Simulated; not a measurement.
# What other settings do to the phonons of NaCl(001) slab, 2 layers

Aim: a phonon run on NaCl(001) slab, 2 layers at the usual settings, then tests of other inputs against it.

Calculated with an electronic-structure code; DFT PBEsol, scalar-relativistic, plane waves, PAW; PAW set soft_1.

This is a report of a sequence of runs, with most program output left out.

## 1. The starting structure

The cell holds 4 atoms: 2 Cl and 2 Na. Cell: a = 3.876 Å, b = 3.876 Å, c = 29.440 Å, α = 90.0°, β = 90.0°, γ = 90.0°. Vacuum lies along c.

Coordinates:

```cif
data_structure
_symmetry_space_group_name_H-M 'P 1'
_symmetry_Int_Tables_number 1
_cell_length_a 3.8759
_cell_length_b 3.8759
_cell_length_c 29.4400
_cell_angle_alpha 90.000
_cell_angle_beta 90.000
_cell_angle_gamma 90.000
_cell_volume 442.26
loop_
_atom_site_label
_atom_site_type_symbol
_atom_site_fract_x
_atom_site_fract_y
_atom_site_fract_z
_atom_site_occupancy
Cl1 Cl 0.50000 0.50000 0.21881 1
Cl2 Cl 0.00000 0.00000 0.31855 1
Na3 Na 0.00000 0.00000 0.22394 1
Na4 Na 0.50000 0.50000 0.31342 1
```

## 2. Modes at Γ

The cell comes from relaxations at this level that are not shown. The zone centre comes first: it holds the modes that light can see, as far as symmetry allows. The response to a homogeneous field gives the Born charges and the dielectric tensor.

Input file input.yaml:

```yaml
crystal:
  lattice:
    - [2.7406495388, 2.7406495388, 0.0]
    - [-2.7406495388, 2.7406495388, 0.0]
    - [0.0, 0.0, 29.44001984]
  atoms:
    - { symbol: Cl, position: [0.5, 0.5, 0.2188146238] }
    - { symbol: Cl, position: [0.0, 0.0, 0.3185491445] }
    - { symbol: Na, position: [0.0, 0.0, 0.2239426687] }
    - { symbol: Na, position: [0.5, 0.5, 0.3134210996] }
  periodic: [true, true, false]
kpoints:
  mp_grid: { grid: [8, 8, 1] }
hamiltonian:
  xc: pbesol
  pseudopotentials: { kind: paw, paw: { folder: soft_1 }, xc_functional: pbe }
scf:
  occupations: { method: fixed }
output:
  eigenvalues: true
phonons:
  method: dfpt
  dielectric: true
```

The run is started by

```bash
> dft run input.yaml --threads 4 --pin off --max-ram 16384MiB --backend cpu --events-out ev --progress --plain --runs-dir out
```

The job ended after 63 s (4 threads of Arm Neoverse V1, shared host; peak memory 1.2 GiB).

This step gave:

| Property | Result |
| --- | --- |
| gap on the k-mesh | 5.208 eV |
| sum-rule residual before enforcement | 7.67e-4 eV/Å² |
| miss of the charge sum rule | 1.82e-5 e |
| point group | 4/mmm |
| area per atom | 3.756 Å² |
| highest optical mode at the zone centre (no LO-TO term) | 210.1 cm⁻¹ |
| lowest optical zone-centre mode | 64.99 cm⁻¹ |
| largest Born charge (third of the trace) | -0.8823 e |

Without the LO-TO term. Patterns of degenerate modes are one choice out of their space. The modes at Γ (shares of kinetic energy by element, %):

```
mode  frequency (cm⁻¹)  symmetry  Cl %  Na %
   1               0.0  acoustic    61    39
   2               0.0  acoustic    61    39
   3               0.0  acoustic    61    39
   4              65.0        Eg    60    40
   5              65.0        Eg    60    40
   6             132.7       A1g    98     2
   7             143.9       A1g     2    98
   8             191.8        Eu    39    61
   9             191.8        Eu    39    61
  10             195.7        Eg    40    60
  11             195.7        Eg    40    60
  12             210.1       A2u    39    61
```

Displacements in mode 4 (65.0 cm⁻¹), the largest set to 1:
```
Cl1  0.99  0.00  0.00
Cl2 -0.99  0.00  0.00
Na3  1.00  0.00  0.00
Na4 -1.00  0.00  0.00
```

Displacements in mode 12 (210.1 cm⁻¹), the largest set to 1:
```
Cl1  0.00  0.00 -0.65
Cl2  0.00  0.00 -0.65
Na3  0.00  0.00  1.00
Na4  0.00  0.00  1.00
```

Before it was imposed, the acoustic sum rule was missed by 7.7e-4 eV/Å² and the charge sum rule by 1.8e-5 e. Small misses are needed for a sound result but don't prove that mesh and cutoff are converged. The lowest optical mode is real, 65.0 cm⁻¹.

## 3. Phonons on a q mesh

Stability and thermal properties need the whole zone. Linear response on a 4×4×1 q mesh gives force constants as far as a supercell of that size would.

Changes to input.yaml since step 2:

```diff
@@ -22,2 +22,7 @@
   method: dfpt
-  dielectric: true
+  dielectric: false
+  qmesh: [4, 4, 1]
+  temperatures: { t_max: 1000, t_step: 50 }
+  qpath:
+    path: [[0.0, 0.0, 0.0], [0.0, 0.5, 0.0], [0.5, 0.5, 0.0], [0.0, 0.0, 0.0]]
+    npoints: 10
```

Elapsed: 7.4 min, on 4 threads; peak memory 1.8 GiB; 29 min of CPU time.

This step gave:

```
sum-rule residual before enforcement                    : 8.72e-4 eV/Å²
lowest frequency on the path                            : -2.618 cm⁻¹
highest frequency on the path or at a solved wavevector : 251.8 cm⁻¹
mean frequency                                          : 141 cm⁻¹
lowest mode on the q mesh (acoustic modes at Γ apart)   : 33.45 cm⁻¹
zero-point energy per atom                              : 26.17 meV
heat capacity at 300 K                                  : 23.84 J/(mol atoms K)
vibrational entropy at 300 K                            : 37.59 J/(mol atoms K)
```

Frequencies (cm⁻¹) solved at each irreducible wavevector; negative means imaginary. Frequencies by wavevector, by row:

```
q in reciprocal lattice units  star  mode 1  mode 2  mode 3  mode 4  mode 10  mode 11  mode 12
                        0 0 0     1       0       0       0      65    195.7    195.7    210.1
                     0 0.25 0     4    33.5    70.6    91.6    99.8    180.8    221.5    247.8
                     0 -0.5 0     2    77.2    77.2   122.2   122.2    174.8    220.1    220.1
                  0.25 0.25 0     4    43.8    71.8   100.2     106    197.7    202.3    210.8
                  0.25 -0.5 0     4    70.4    70.4   112.5   112.5    194.7      201      201
                  -0.5 -0.5 0     1    64.7    64.7    96.5    96.5    203.6    208.7    208.7
```

Symmetry leaves 6 wavevectors to solve. The lowest mode among them, the acoustic zeros apart, lies at q = (0, 0.25, 0) and is real, 33.5 cm⁻¹.

## 4. Test: a smaller cell

The change under test: a smaller cell. A smaller cell should stiffen most modes. Against the base run the input also has a 2×2×1 q mesh and a cap on SCF iterations.

The program solves this slab on a cell height of its own, 29.4 Å, in place of the one typed.

input.yaml, the sections that differ from step 3:

```yaml
crystal:
  lattice:
    - [2.6036170618, 2.6036170618, 0.0]
    - [-2.6036170618, 2.6036170618, 0.0]
    - [0.0, 0.0, 27.968018848]
  atoms:
    - { symbol: Cl, position: [0.5, 0.5, 0.2188146238] }
    - { symbol: Cl, position: [0.0, 0.0, 0.3185491445] }
    - { symbol: Na, position: [0.0, 0.0, 0.2239426687] }
    - { symbol: Na, position: [0.5, 0.5, 0.3134210996] }
  periodic: [true, true, false]
scf:
  occupations: { method: fixed }
  max_iter: 60
phonons:
  method: dfpt
  dielectric: false
  qmesh: [2, 2, 1]
  temperatures: { t_max: 1000, t_step: 50 }
  qpath:
    path: [[0.0, 0.0, 0.0], [0.0, 0.5, 0.0], [0.5, 0.5, 0.0], [0.0, 0.0, 0.0]]
    npoints: 10
# kpoints, hamiltonian, output: as in step 3
```

Wall time 2.2 min (4 threads); peak memory 1.3 GiB.

The run finished. A setting was moved off its sound value on purpose, so it serves as a test and not as the result.

The fault put into the input: a cell 5 % too short on each side.

## 5. Test: symmetry off

The change under test: symmetry off. The result should not change, only the cost. Against the base run the input also has no q mesh.

input.yaml, the sections that differ from step 4:

```yaml
crystal:
  lattice:
    - [2.7406495388, 2.7406495388, 0.0]
    - [-2.7406495388, 2.7406495388, 0.0]
    - [0.0, 0.0, 29.44001984]
  atoms:
    - { symbol: Cl, position: [0.5, 0.5, 0.2188146238] }
    - { symbol: Cl, position: [0.0, 0.0, 0.3185491445] }
    - { symbol: Na, position: [0.0, 0.0, 0.2239426687] }
    - { symbol: Na, position: [0.5, 0.5, 0.3134210996] }
  symmetry: { detect: false }
  periodic: [true, true, false]
scf:
  occupations: { method: fixed }
phonons:
  method: dfpt
# kpoints, hamiltonian, output: as in step 4
```

The job ended after 1.7 min (4 threads; peak memory 1.3 GiB; 6.6 min of CPU time).

Numbers from this step:

| Quantity | Value |
| --- | --- |
| sum-rule residual before enforcement | 7.57e-4 eV/Å² |

Without the LO-TO term. Patterns of degenerate modes are one choice out of their space. The modes at Γ (shares of kinetic energy by element, %):

(Unchanged from step 2.)

With symmetry off the modes at Γ move by less than 0.1 cm⁻¹.

## 6. Results

```json
{"highest optical mode at the zone centre (no LO-TO term), base": "210 cm⁻¹", "lowest optical zone-centre mode, base": "65.0 cm⁻¹", "highest optical mode at the zone centre (no LO-TO term), symmetry off": "210 cm⁻¹", "lowest optical zone-centre mode, symmetry off": "65.0 cm⁻¹"}
```

**Reading.** Of the tests that ran, the largest move (78.7 cm⁻¹) comes with a smaller cell. With a smaller cell the modes at Γ move by up to 78.7 cm⁻¹, and the result is not to be trusted. With symmetry off the modes at Γ move by less than 0.1 cm⁻¹. In a sheet or slab the interpolated bending branch near Γ is rough, since the rotational sum rule isn't imposed. The interpolation holds no dipole term, so the longitudinal optical branches lack the steep rise from Γ that a polar sheet shows. Dielectric tensors refer to the cell with its vacuum. The PAW files were made for PBE and serve the other functionals too. The starting cell was built on a prototype and not taken from a measurement. These are harmonic frequencies at zero temperature: anharmonic shifts, linewidths and thermal expansion are left out.

[Logs are printed without paths, hosts, clocks, repeated set-up lines and the standing remarks that a program may print on its own settings, such as how far it seeks lower states.]

[Hosts, paths, dates, database ids (printed as entryN), source tags and the programs' standing remarks are cut or masked in the printed files.]
